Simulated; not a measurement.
# Simulated STM of O2 on hBN, other site, part 2 of 3

Aim: Tersoff-Hamann images and vacuum spectra of O2 on hBN, other site.

Plane-wave DFT, PBE-D4, built-in PAW (the session's first sound run).

So far. Step 2 (Relaxation): The gap is 1.30 eV.

**3. Images and spectra**

This step: plane-wave DFT, PBE-D4, built-in PAW; Tersoff-Hamann images.

In the Tersoff-Hamann model the current follows the density of the states between the Fermi level and the bias, at the tip's place. That density is a faint tail, so the mesh is dense, empty bands are added and converged tightly, and narrow windows give the spectrum.

The input, input.yaml:

```yaml
crystal:
  lattice:
    - [10.048, 0.0, 0.0]
    - [-5.024, 8.7018232572, 0.0]
    - [0.0, 0.0, 20.1]
  atoms:
    - { symbol: B, position: [0.083333335, 0.16666667, 0.4228855721] }
    - { symbol: B, position: [0.083313212, 0.4166599053, 0.4234121692] }
    - { symbol: B, position: [0.0833073922, 0.6666681424, 0.4232415767] }
    - { symbol: B, position: [0.083305338, 0.9166629177, 0.4225729007] }
    - { symbol: "N", position: [0.166627765, 0.0833071314, 0.4223047636] }
    - { symbol: "N", position: [0.1666400791, 0.3333189186, 0.4232187814] }
    - { symbol: "N", position: [0.1666382662, 0.5833339339, 0.423427337] }
    - { symbol: "N", position: [0.1666422162, 0.8333438369, 0.4228792726] }
    - { symbol: B, position: [0.3332822023, 0.1666672622, 0.4228797316] }
    - { symbol: B, position: [0.3333015743, 0.4166540764, 0.4232878352] }
    - { symbol: B, position: [0.3333039322, 0.6666611512, 0.4234352531] }
    - { symbol: B, position: [0.3333051336, 0.9166659192, 0.4231680052] }
    - { symbol: "N", position: [0.4166191141, 0.0833296057, 0.4232334391] }
    - { symbol: "N", position: [0.4166276219, 0.33331896, 0.4232070068] }
    - { symbol: "N", position: [0.4166391612, 0.5833295529, 0.4234434861] }
    - { symbol: "N", position: [0.4166377691, 0.8333373837, 0.423426527] }
    - { symbol: B, position: [0.5833032029, 0.1666699258, 0.4234581142] }
    - { symbol: B, position: [0.5832955921, 0.4166599997, 0.4234036991] }
    - { symbol: B, position: [0.5833060202, 0.6666612299, 0.4234348647] }
    - { symbol: B, position: [0.5833079747, 0.9166670747, 0.4234839579] }
    - { symbol: "N", position: [0.6666419437, 0.08333522, 0.423540145] }
    - { symbol: "N", position: [0.6666376337, 0.3333317059, 0.4234819427] }
    - { symbol: "N", position: [0.6666444562, 0.5833337969, 0.4234248558] }
    - { symbol: "N", position: [0.6666483597, 0.8333373522, 0.4234300626] }
    - { symbol: B, position: [0.8333157976, 0.1666702939, 0.4234666465] }
    - { symbol: B, position: [0.8333085946, 0.4166688233, 0.4234736949] }
    - { symbol: B, position: [0.8333096556, 0.6666681711, 0.4232431029] }
    - { symbol: B, position: [0.8333095819, 0.9166658876, 0.4231778286] }
    - { symbol: "N", position: [0.9166593148, 0.0833300213, 0.4232482088] }
    - { symbol: "N", position: [0.9166429681, 0.3333318628, 0.4234885785] }
    - { symbol: "N", position: [0.9166470198, 0.583345148, 0.4233365833] }
    - { symbol: "N", position: [0.9166503677, 0.8333438965, 0.4228860335] }
    - { symbol: O, position: [0.1647513497, 0.0766599323, 0.5862889084], spin: 1.0 }
    - { symbol: O, position: [0.0943884167, -0.0628384179, 0.5810700195] }
magnetization:
  spin_polarized: true
kpoints:
  mp_grid: { grid: [6, 6, 1] }
hamiltonian:
  xc: pbe
  dispersion: d4
scf:
  occupations: { method: fermi_dirac, width: 0.05 }
  convergence: { dr2_threshold: 1.0e-09 }
  n_extra_bands: 46
efield:
  axis: 3
  dipole_correction: true
  ramp_position: 0.97
  ramp_width: 0.06
output:
  band_densities:
    - { e_range: [-0.8, 0] }
    - { e_range: [-2.0, 0] }
    - { e_range: [-3.0, 0] }
    - { e_range: [0, 0.8] }
    - { e_range: [0, 2.0] }
    - { e_range: [0, 3.0] }
    - { e_range: [-3.0, -2.8] }
    - { e_range: [-2.8, -2.6] }
    - { e_range: [-2.6, -2.4] }
    - { e_range: [-2.4, -2.2] }
    - { e_range: [-2.2, -2.0] }
    - { e_range: [-2.0, -1.8] }
    - { e_range: [-1.8, -1.6] }
    - { e_range: [-1.6, -1.4] }
    - { e_range: [-1.4, -1.2] }
    - { e_range: [-1.2, -1.0] }
    - { e_range: [-1.0, -0.8] }
    - { e_range: [-0.8, -0.6] }
    - { e_range: [-0.6, -0.4] }
    - { e_range: [-0.4, -0.2] }
    - { e_range: [-0.2, 0.0] }
    - { e_range: [0.0, 0.2] }
    - { e_range: [0.2, 0.4] }
    - { e_range: [0.4, 0.6] }
    - { e_range: [0.6, 0.8] }
    - { e_range: [0.8, 1.0] }
    - { e_range: [1.0, 1.2] }
    - { e_range: [1.2, 1.4] }
    - { e_range: [1.4, 1.6] }
    - { e_range: [1.6, 1.8] }
    - { e_range: [1.8, 2.0] }
    - { e_range: [2.0, 2.2] }
    - { e_range: [2.2, 2.4] }
    - { e_range: [2.4, 2.6] }
    - { e_range: [2.6, 2.8] }
    - { e_range: [2.8, 3.0] }
  band_residual_tolerance: 0.0001
  dos: { projected: true, e_range: [-5, 4] }
  write_potential: true
  write_density: true
  volumetric_format: npy
```

The run is started by

```bash
dft run input.yaml --threads 4 --pin off --max-ram 6144MiB --backend cpu --events-out ev --progress --plain --runs-dir out
```

Numbers of over 12 decimals in the logs are rounded to 6 here.

The program printed:

```text
[...]
Crystal: 34 atoms, lattice volume = 1757.462 Å³
Basis set: ecut = 420 eV, 34447 PW (Γ)
Bands: 116, of which v1, the nominal top of the filled ones, is band 70 counted from 1 (69 counted from 0)
Symmetry: 1 space group operations
k-points: 20 of 36 (time reversal used)
[...]
Starting moments: Σ|m| = 1 μB on 1 of 34 sites
[...]
SCF iter   1: F=—  HF=-9841.020895 eV  |F-HF|=—  |Δ(HF+E_count)|=         —  Δρ=3.59e-2 (↑3.59e-2 ↓3.46e-2)  dr2=8.38e1  dr2_m=1.26e0  M=1.998 μB ∫|m|=2.010 μB  β_m=1.00  ethr=3.10e-3  p=0.000 e·Å  D=2.40e-8 V/Å  ΔV_dip=-0.00 eV  dr2_dipole=2.03e-4  V_vac-E_F(+/−)=6.61/6.61 eV  ⟨swp⟩=8.0  Hψ=24337  notcnv=0  defer=594
[...]
SCF iter  20: F=-9811.919710 eV  HF=-9811.919710 eV  |F-HF|=2.55e-11  |Δ(HF+E_count)|=  8.31e-10  Δρ=6.96e-8 (↑5.35e-8 ↓6.96e-8)  dr2=5.63e-11  dr2_m=4.92e-11  M=2.000 μB ∫|m|=2.050 μB  ethr=1.00e-12  p=-0.007 e·Å  D=-6.81e-4 V/Å  ΔV_dip=0.01 eV  dr2_dipole=9.99e-15  V_vac-E_F(+/−)=5.27/5.26 eV  ⟨swp⟩=36.3  Hψ=58457  notcnv=0
SCF 1 converged in 20 iterations: F = -9811.919710 eV  dr2 = 5.63e-11
[...]
WARN: The input density's exchange-correlation potential varies sharply where the density is thin. Do not read a vacuum level from v_tot or v_xc, or from such a field of the output density. On a cell that repeats whose density bears no net charge and no dipole along the vacuum's axis use v_es (v_loc + v_h of the components); under efield.dipole_correction with no amplitude use v_es + v_field, which holds any external [...]
SCF converged after 20 iterations
the last check of whether an eigenvalue changes by more than its tolerance under the output density was not made (no_room)
Magnetization: 2.0000 μB (71.0000 up, 69.0000 down)
Absolute magnetization: 2.0507 μB (∫|ρ↑−ρ↓|, with the PAW one-centre terms)
[...]
Per-site moments (μB) at R_I (Å): [(5.405064887405122e-6, 0.598205), (-7.578916936924547e-6, 0.598257), (-1.2381889282317324e-5, 0.598228), (-0.000138283, 0.598174), (0.000315807, 0.598174), (6.204474881882217e-5, 0.598205), (4.709801760909954e-5, 0.598247), (0.0018815, 0.598217), (5.208068645299123e-6, 0.598203), (-6.813236636110566e-6, 0.598231), (5.538181418569572e-6, 0.598247), (1.0483010964813656e-6, 0.598234),  [...]
Free energy (F): -9811.919710 eV
[...]
Internal energy: -9811.919706 eV  (E = F + TS)
E sigma→0 (E₀):  -9811.919708 eV
Entropy (-TS):   -0.000004 eV (-0.000 meV/atom)
Fermi energy:    -3.414359 eV
Dipole field:    D = -0.000681 V/Å  (p = -0.006609 e·Å, saw-weighted, corrected)
Work function:   Φ+ = 5.2700 eV   Φ− = 5.2563 eV
[...]
--- Band table (eV; the first three rows and the last of 40) ---
  k-point 0 ↑: bands = [... 66 lower, -5.0057, -4.9659, -4.8775, -4.8640, -4.8403, 0.7255, 0.8051, 0.8063, ... 42 higher]
  k-point 1 ↑: bands = [... 66 lower, -4.9592, -4.8921, -4.8796, -4.6296, -4.6166, 0.7797, 0.8618, 0.8674, ... 42 higher]
  k-point 2 ↑: bands = [... 66 lower, -5.0068, -4.9322, -4.9178, -4.2977, -4.2916, 0.9093, 0.9096, 0.9412, ... 42 higher]
  k-point 19 ↓: bands = [... 66 lower, -4.9858, -4.1734, -4.1723, -2.7469, -2.7410, 0.7810, 0.7838, 1.2057, ... 42 higher]
--- Band densities, each state counted as filled ---
  window                                       electrons  max residual (eV)  cut levels
  e_range: [-0.8, 0]                 0.555556 + 0.555556             6.5e-7           0
  e_range: [-2, 0]                   8.027778 + 6.027778             9.6e-7           0
  e_range: [-3, 0]                 13.527778 + 11.527778             1.4e-6           0
  e_range: [0, 0.8]                  0.000000 + 2.000000             2.1e-5           0
  e_range: [0, 2]                    0.000000 + 2.000000             2.1e-5           0
  e_range: [0, 3]                    0.000000 + 2.000000             2.1e-5           0
  e_range: [-3, -2.8]                0.666667 + 0.666667             8.8e-7           0
  e_range: [-2.8, -2.6]              1.166667 + 1.166667             1.4e-6           0
  e_range: [-2.6, -2.4]              1.166667 + 1.166667             1.0e-6           0
  e_range: [-2.4, -2.2]              0.833333 + 0.833333             7.5e-7           0
  e_range: [-2.2, -2]                1.666667 + 1.666667             8.7e-7           0
  e_range: [-2, -1.8]                0.555556 + 0.555556             9.6e-7           0
  e_range: [-1.8, -1.6]              2.166667 + 1.333333             9.5e-7           0
  e_range: [-1.6, -1.4]              2.250000 + 1.083333             9.5e-7           0
  e_range: [-1.4, -1.2]              1.500000 + 1.500000             5.4e-7           0
  e_range: [-1.2, -1]                0.166667 + 0.166667             6.3e-7           0
  e_range: [-1, -0.8]                0.833333 + 0.833333             6.0e-7           0
  e_range: [-0.8, -0.6]              0.500000 + 0.500000             6.5e-7           0
  e_range: [-0.6, -0.4]              0.055556 + 0.055556             6.3e-7           0
  e_range: [-0.4, -0.2]              0.000000 + 0.000000                  -           0
  e_range: [-0.2, 0]                 0.000000 + 0.000000                  -           0
  e_range: [0, 0.2]                  0.000000 + 0.000000                  -           0
  e_range: [0.2, 0.4]                0.000000 + 0.000000                  -           0
  e_range: [0.4, 0.6]                0.000000 + 0.000000                  -           0
  e_range: [0.6, 0.8]                0.000000 + 2.000000             2.1e-5           0
  e_range: [0.8, 1]                  0.000000 + 0.000000                  -           0
  e_range: [1, 1.2]                  0.000000 + 0.000000                  -           0
  e_range: [1.2, 1.4]                0.000000 + 0.000000                  -           0
  e_range: [1.4, 1.6]                0.000000 + 0.000000                  -           0
  e_range: [1.6, 1.8]                0.000000 + 0.000000                  -           0
  e_range: [1.8, 2]                  0.000000 + 0.000000                  -           0
  e_range: [2, 2.2]                  0.000000 + 0.000000                  -           0
  e_range: [2.2, 2.4]                0.000000 + 0.000000                  -           0
  e_range: [2.4, 2.6]                0.000000 + 0.000000                  -           0
  e_range: [2.6, 2.8]                0.000000 + 0.000000                  -           0
  e_range: [2.8, 3]                  0.000000 + 0.000000                  -           0
```

It took 9.3 min on 4 threads of Arm Neoverse V2, shared host; peak memory 5.3 GiB.

Numbers from this step:

| Item | Value |
| --- | --- |
| dipole along the normal | -0.006609 e·Å |
| decay constant at -0.8 V | 1.464 Å⁻¹ |
| decay constant at -2 V | 1.591 Å⁻¹ |
| decay constant at -3 V | 1.592 Å⁻¹ |
| decay constant at +0.8 V | 1.360 Å⁻¹ |
| decay constant at +2 V | 1.360 Å⁻¹ |
| decay constant at +3 V | 1.360 Å⁻¹ |

Tip height over the top atom over a1 and a2. Constant current at the density 2.865e-11 e/Å^3, sample bias -0.8 V, tip polarisation 0.4 along the up spin.

Values in Å, 12 rows by 16 columns, each cell a mean:
```
4.65 4.73 4.71 4.61 4.35 4.03 3.49 2.98 2.43 2.23 2.31 2.54 3.13 3.62 4.13 4.42
4.73 4.75 4.66 4.52 4.22 3.88 3.33 2.89 2.49 2.42 2.75 3.15 3.73 4.10 4.44 4.61
4.77 4.73 4.58 4.38 4.01 3.59 2.95 2.51 2.19 2.47 3.01 3.53 4.05 4.35 4.60 4.72
4.59 4.50 4.28 4.01 3.53 3.00 2.44 2.33 2.31 2.52 3.21 3.69 4.12 4.36 4.54 4.61
4.18 4.02 3.72 3.40 2.92 2.66 2.75 2.78 2.64 2.76 3.25 3.60 3.94 4.13 4.25 4.27
3.46 3.29 3.12 3.09 3.23 3.42 3.52 3.45 3.20 3.04 3.09 3.24 3.47 3.61 3.67 3.62
2.96 3.22 3.65 3.95 4.19 4.28 4.27 4.15 3.87 3.54 3.09 2.88 2.79 2.76 2.80 2.84
3.64 4.06 4.44 4.64 4.77 4.79 4.70 4.54 4.21 3.84 3.27 2.90 2.54 2.47 2.79 3.11
4.32 4.64 4.91 5.04 5.09 5.05 4.90 4.69 4.30 3.85 3.16 2.65 2.28 2.58 3.20 3.75
4.72 4.96 5.15 5.22 5.21 5.12 4.90 4.62 4.12 3.53 2.68 2.42 2.42 2.85 3.74 4.26
4.88 5.07 5.19 5.21 5.12 4.97 4.67 4.30 3.56 2.74 2.54 2.56 2.51 3.18 4.08 4.51
4.81 4.95 5.01 4.97 4.80 4.57 4.11 3.54 2.49 2.28 2.44 2.31 2.45 3.36 4.13 4.51
```
Columns: a1 from 0 to 0.958; rows upwards: a2 from 0 to 0.958.

Tip height over the top atom over a1 and a2. Constant current at the density 8.406e-09 e/Å^3, sample bias -2 V.

Ten even steps from '0' (1.83 Å) to '9' (5.20 Å):
```
566665544321000000123445
777777665432100012455677
888887766542100134567788
898888776542101245677888
999888765432002345678889
998887765421012456778889
888877654310013456778888
888776543100013456778888
777665432100123456677788
766554322222223455667777
655443344444433445566666
444444555555544444455555
334556667766655433344443
345667777777665433222223
566778888887766542111123
677888999888776542101235
778899999988776532002356
788999999988776431013467
889999999988765421124567
899999999988765311135678
899999999887654211245678
899999998876542101245678
888898887765420000135677
777777766531000000013456
```
Columns: a1 from 0 to 0.958; rows upwards: a2 from 0 to 0.958.

Tip height over the top atom over a1 and a2. Constant current at the density 1.171e-08 e/Å^3, sample bias -2 V, tip polarisation 0.4 along the up spin.

Ten even steps from '0' (1.74 Å) to '9' (5.20 Å):
```
566655544321000000123455
777777765542100013455677
888888776543100134567788
898888776542101245677888
999888766532002356678889
998887765421012456778889
888877654310013456778888
888776543200023456778888
777665432110123456677788
766554332222223455667777
655444444444444445566666
544445555655554444555555
344556667766655443444444
445677777777765543222223
566778888887766542111124
677888999888776542101245
778899999988776542102356
788999999998776531013467
889999999988765421124567
899999999988765321135678
899999999887654211245678
899999998876542101245678
888998887765420000235677
777777766532000000013456
```
Columns: a1 from 0 to 0.958; rows upwards: a2 from 0 to 0.958.

Tip height over the top atom over a1 and a2. Constant current at the density 8.555e-09 e/Å^3, sample bias -3 V.

Values in Å, 12 rows by 16 columns, each cell a mean:
```
4.18 4.24 4.22 4.13 3.90 3.63 3.16 2.71 2.28 2.18 2.23 2.46 2.94 3.35 3.76 3.99
4.78 4.79 4.72 4.59 4.33 4.02 3.51 2.96 2.37 2.30 2.76 3.32 3.89 4.23 4.53 4.68
4.89 4.85 4.72 4.54 4.20 3.83 3.20 2.62 2.29 2.56 3.27 3.77 4.24 4.51 4.74 4.84
4.73 4.65 4.44 4.20 3.76 3.29 2.62 2.30 2.36 2.79 3.47 3.90 4.30 4.51 4.68 4.74
4.34 4.19 3.90 3.58 3.11 2.76 2.54 2.52 2.62 2.92 3.43 3.78 4.11 4.29 4.41 4.42
3.67 3.49 3.33 3.31 3.41 3.51 3.56 3.52 3.38 3.27 3.28 3.45 3.68 3.81 3.86 3.82
3.19 3.46 3.83 4.07 4.26 4.33 4.32 4.22 4.00 3.74 3.33 3.07 2.96 2.97 2.98 3.01
3.83 4.19 4.51 4.68 4.79 4.80 4.73 4.59 4.32 4.00 3.45 2.91 2.42 2.37 2.73 3.24
4.42 4.69 4.92 5.03 5.08 5.05 4.92 4.73 4.40 4.02 3.38 2.74 2.35 2.65 3.42 3.94
4.74 4.95 5.12 5.18 5.17 5.09 4.90 4.66 4.24 3.79 3.02 2.48 2.60 3.23 3.94 4.36
4.81 4.97 5.08 5.10 5.02 4.89 4.63 4.32 3.77 3.17 2.47 2.35 2.86 3.52 4.14 4.50
4.47 4.61 4.67 4.63 4.47 4.24 3.79 3.25 2.61 2.29 2.19 2.20 2.50 3.10 3.81 4.18
```
Columns: a1 from 0 to 0.958; rows upwards: a2 from 0 to 0.958.

Density over a1 and a2. Constant height 4.5 Å over the top atom, sample bias +2 V.

Ten even steps from '0' (0.00 × 1e-7 e/Å³) to '9' (3.78 × 1e-7 e/Å³):
```
000000000000000000000000
000000000000000000000000
222211000000000000000011
333221000000000000000122
443221000000000000001223
333211000000000000011233
322110000000000000011223
211100000000000000011122
110000000000000000001111
000000000000000000000010
000000000000000000000000
000000000000000000000000
000000000000000000000000
000001111111000000000000
000111222211100000000000
001123343321100000000000
012345555432100000000000
123467776532100000000000
134689986532100000000001
245799986421000000000001
246788764210000000000001
234565432100000000000001
122332210000000000000000
000000000000000000000000
```
Columns: a1 from 0 to 0.958; rows upwards: a2 from 0 to 0.958.

Table of local density of states 4 A over the top atom by energy, zero at the Fermi level of the run, which the smearing sets inside the gap; values in e/(Å³ eV):

| energy (eV) | mean over the cell | over O (atom 33) |
| --- | --- | --- |
| -2.90 | 2.2e-10 | 1.7e-9 |
| -2.70 | 3.4e-10 | 2.9e-9 |
| -2.30 | 3.8e-10 | 3.7e-9 |
| -2.10 | 2.1e-9 | 2.2e-8 |
| -1.70 | 6.5e-8 | 6.7e-7 |
| -1.50 | 1.3e-7 | 1.5e-6 |
| -1.30 | 5.6e-9 | 6.6e-8 |
| -0.90 | 1.2e-9 | 1.2e-8 |
| -0.70 | 4.9e-10 | 4.9e-9 |
| -0.50 | 4.8e-11 | 4.4e-10 |
| -0.10 | 0 | 0 |
| 0.10 | 0 | 0 |
| 0.50 | 0 | 0 |
| 0.70 | 8.6e-7 | 8.2e-6 |
| 0.90 | 0 | 0 |
| 1.30 | 0 | 0 |
| 1.50 | 0 | 0 |
| 1.70 | 0 | 0 |
| 2.10 | 0 | 0 |
| 2.30 | 0 | 0 |
| 2.70 | 0 | 0 |
| 2.90 | 0 | 0 |

The spin polarisation of the vacuum states at 4 A by energy, zero at the Fermi level of the run, which the smearing sets inside the gap:

```csv
energy (eV),mean over the cell,over O (atom 33)
-2.90,-0.0711,0.146
-2.70,0.0316,0.259
-2.50,0.174,0.402
-2.30,0.465,0.656
-2.10,0.668,0.801
-1.90,0.813,0.896
-1.70,0.988,0.993
-1.50,0.996,0.998
-1.30,0.843,0.932
-1.10,0.706,0.891
-0.90,0.527,0.819
-0.70,0.311,0.807
-0.50,0.202,0.854
-0.30,-,-
-0.10,-,-
0.10,-,-
0.30,-,-
0.50,-,-
0.70,-1,-1
0.90,-,-
1.10,-,-
1.30,-,-
1.50,-,-
1.70,-,-
1.90,-,-
2.10,-,-
2.30,-,-
2.50,-,-
2.70,-,-
2.90,-,-
```

States from -0.8 to 0 eV. Table of planar mean of the window's density by height over the top atom:

| height over the top atom (Å) | planar mean of the window's density (e/Å³) |
| --- | --- |
| 1.50 | 2.6e-7 |
| 1.75 | 1.1e-7 |
| 2.00 | 5.0e-8 |
| 2.25 | 2.2e-8 |
| 2.50 | 1.0e-8 |
| 2.75 | 4.7e-9 |
| 3.00 | 2.2e-9 |
| 3.25 | 1.0e-9 |
| 3.50 | 4.8e-10 |
| 3.75 | 2.3e-10 |
| 4.00 | 1.1e-10 |
| 4.25 | 5.3e-11 |
| 4.50 | 2.6e-11 |
| 4.75 | 1.3e-11 |
| 5.00 | 6.2e-12 |
| 5.25 | 3.1e-12 |
| 5.50 | 1.5e-12 |
| 5.75 | 7.7e-13 |
| 6.00 | 3.8e-13 |
| 6.25 | 1.9e-13 |
| 6.50 | 9.8e-14 |
| 6.75 | 4.9e-14 |

Projected DOS per atom over height of the atomic layer and energy from the Fermi level. Layers: B16N16 O2 from below.

Values in states/eV, 22 rows by 2 columns, each cell a mean:
```
0.0 0.0
0.0 0.0
0.0 0.0
0.0 0.0
0.0 0.0
0.0 0.0
0.0 0.0
0.0 1.3
0.0 1.1
0.0 0.0
0.0 0.0
0.1 0.0
0.3 0.1
0.4 2.1
0.3 0.2
0.4 0.0
0.3 0.0
0.4 0.0
0.4 0.0
0.4 0.0
0.5 0.0
0.6 0.0
```
Columns: height of the atomic layer (Å) from 8.51 to 11.7; rows upwards: energy from the Fermi level (eV) from -4.97 to 3.92.

Spin density in the ca plane at fractional y = 0.077, with atoms of N and O within 0.2 Å of it.

Values in e/Å³, 13 rows by 16 columns, each cell a mean:
```
0.0 0.0 0.0 0.0 0.0 0.0 0.0 0.0 0.0 0.0 0.0 0.0 0.0 0.0 0.0 0.0
0.0 0.0 0.0 0.0 0.0 0.0 0.0 0.0 0.0 0.0 0.0 0.0 0.0 0.0 0.0 0.0
0.0 0.0 0.0 0.0 0.0 0.0 0.0 0.0 0.0 0.0 0.0 0.0 0.0 0.0 0.0 0.0
0.0 0.0 0.0 0.0 0.0 0.0 0.0 0.0 0.0 0.0 0.0 0.0 0.0 0.0 0.0 0.0
0.0 0.0 0.0 0.0 0.0 0.0 0.0 0.0 0.0 0.0 0.0 0.0 0.0 0.0 0.0 0.0
0.0 0.0 0.0 0.0 0.0 0.0 0.0 0.0 0.0 0.0 0.0 0.0 0.0 0.0 0.0 0.0
0.0 0.0 0.0 0.0 0.0 0.0 0.0 0.0 0.0 0.0 0.0 0.0 0.0 0.0 0.0 0.0
0.0 0.0 0.0 0.0 0.0 0.0 0.0 0.0 0.0 0.0 0.0 0.0 0.0 0.0 0.0 0.0
0.0 0.0 0.0 0.0 0.0 0.0 0.0 0.0 0.0 0.0 0.0 0.0 0.0 0.0 0.0 0.0
0.0 0.0 0.0 0.0 0.0 0.0 0.0 0.0 0.0 0.0 0.0 0.1 0.0 0.0 0.0 0.0
0.0 0.0 0.0 0.0 0.0 0.0 0.0 0.0 0.0 0.0 0.1 1.2 0.1 0.0 0.0 0.0
0.0 0.0 0.0 0.0 0.0 0.0 0.0 0.0 0.0 0.0 0.0 0.5 0.1 0.0 0.0 0.0
0.0 0.0 0.0 0.0 0.0 0.0 0.0 0.0 0.0 0.0 0.0 0.0 0.0 0.0 0.0 0.0
```
Columns run along c (16.0 Å, from fractional 0.03 to 0.82 of the cell), rows up along a (10.0 Å). Atoms in or near the plane, at fractional coordinates: N at (0.42, 0.17), N at (0.42, 0.42), N at (0.42, 0.67), N at (0.42, 0.92), O at (0.59, 0.16).

(Part 2 of 3 ends here.)

[Logs are printed without paths, hosts, clocks, repeated set-up lines and the standing remarks that a program may print on its own settings, such as how far it seeks lower states.]

[Hosts, paths, dates, database ids (printed as entryN), source tags and the programs' standing remarks are cut or masked in the printed files.]
